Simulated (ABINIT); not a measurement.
Some values are withheld and marked by numbers in brackets.

```xyz
5
Lattice="5.015 0.000 0.000 0.000 5.015 0.000 0.000 0.000 5.015" Properties=species:S:1:pos:R:3 pbc="T T T" subject="Li3TeF (Pm-3m): zone-centre phonons" method="DFT LDA, scalar-relativistic, plane waves, PseudoDojo norm-conserving pseudopotentials" program="ABINIT 10.8.3" settings_of_one_run="cutoff 34 Ha, 4×4×4 k-mesh, nonlocal form spherical harmonics, fixed occupations, q point (0, 0, 0), field response on, tolvrs 1.00e-10" notes="The structure was built from a prototype and need not be the compound’s stable phase. These are harmonic frequencies at zero temperature: anharmonic shifts and linewidths and thermal expansion are left out. Spin-orbit coupling is left out, which can matter for the heavy elements here." space_group_after_relaxation="Pm-3m" volume_per_atom="25.2 Å³" highest_optical_zone_centre_mode_no_lo_to_term="558.6 cm⁻¹" lowest_optical_zone_centre_mode="[1]" highest_mode_moved_by_the_lo_to_term="592.8 cm⁻¹" mean_high_frequency_dielectric_constant="2.85" largest_born_charge_in_size_third_of_the_trace="1.45 e" imaginary_optical_modes_at_the_zone_centre_no_q_mesh_in_this_session="yes"
F     0.000    0.000    0.000
Te    2.508    2.508    2.508
Li    2.508    2.508    0.000
Li    2.508    0.000    2.508
Li    0.000    2.508    2.508
```

**Question.** What are the withheld values?

[1] lowest optical zone-centre mode (Li3TeF): -206.0 cm⁻¹. At the LDA level the optical modes of Li3TeF (Pm-3m) at the zone centre (no LO-TO term) run from 206i to 559 cm⁻¹, so the structure is a saddle point, with 6 modes beyond 10i cm⁻¹ there.

Measured cost of this study's runs, whether or not they are used above (ABINIT, LDA, Li3TeF, 5 atoms, k-mesh 4×4×4), on shared hosts:

| run | cutoff | hardware | runs | wall time |
| --- | --- | --- | --- | --- |
| single point | 34 Ha | 4 MPI ranks of Intel Xeon at 2.50GHz (Skylake/Cascade Lake) | 2 | 69 s to 2.6 min each |
| relax cell and atoms | 34 Ha | 4 MPI ranks of Intel Xeon at 2.50GHz (Skylake/Cascade Lake) | 2 | 1.9 to 18 min each |
| relax cell and atoms | 42 Ha | 4 MPI ranks of Intel Xeon at 2.50GHz (Skylake/Cascade Lake) | 1 | 4.6 min |
| non-self-consistent bands | 34 Ha | 4 MPI ranks of Intel Xeon at 2.50GHz (Skylake/Cascade Lake) | 1 | 28 s |
| zone-centre linear response | 34 Ha | 4 MPI ranks of Intel Xeon at 2.50GHz (Skylake/Cascade Lake) | 1 | 13 min |
| zone-centre analysis | 34 Ha | 1 thread of Intel Xeon at 2.50GHz (Skylake/Cascade Lake) | 1 | 0.8 s |

Each time is that of one step. Some steps read the files of earlier runs, which need not all be listed here.

[Host names and launcher messages were left out of these logs when they were recorded.]

[Logs are printed without paths, hosts, clocks, repeated set-up lines and the standing remarks that a program may print on its own settings, such as how far it seeks lower states.]

[Hosts, paths, dates, database ids (printed as entryN), source tags and the programs' standing remarks are cut or masked in the printed files.]
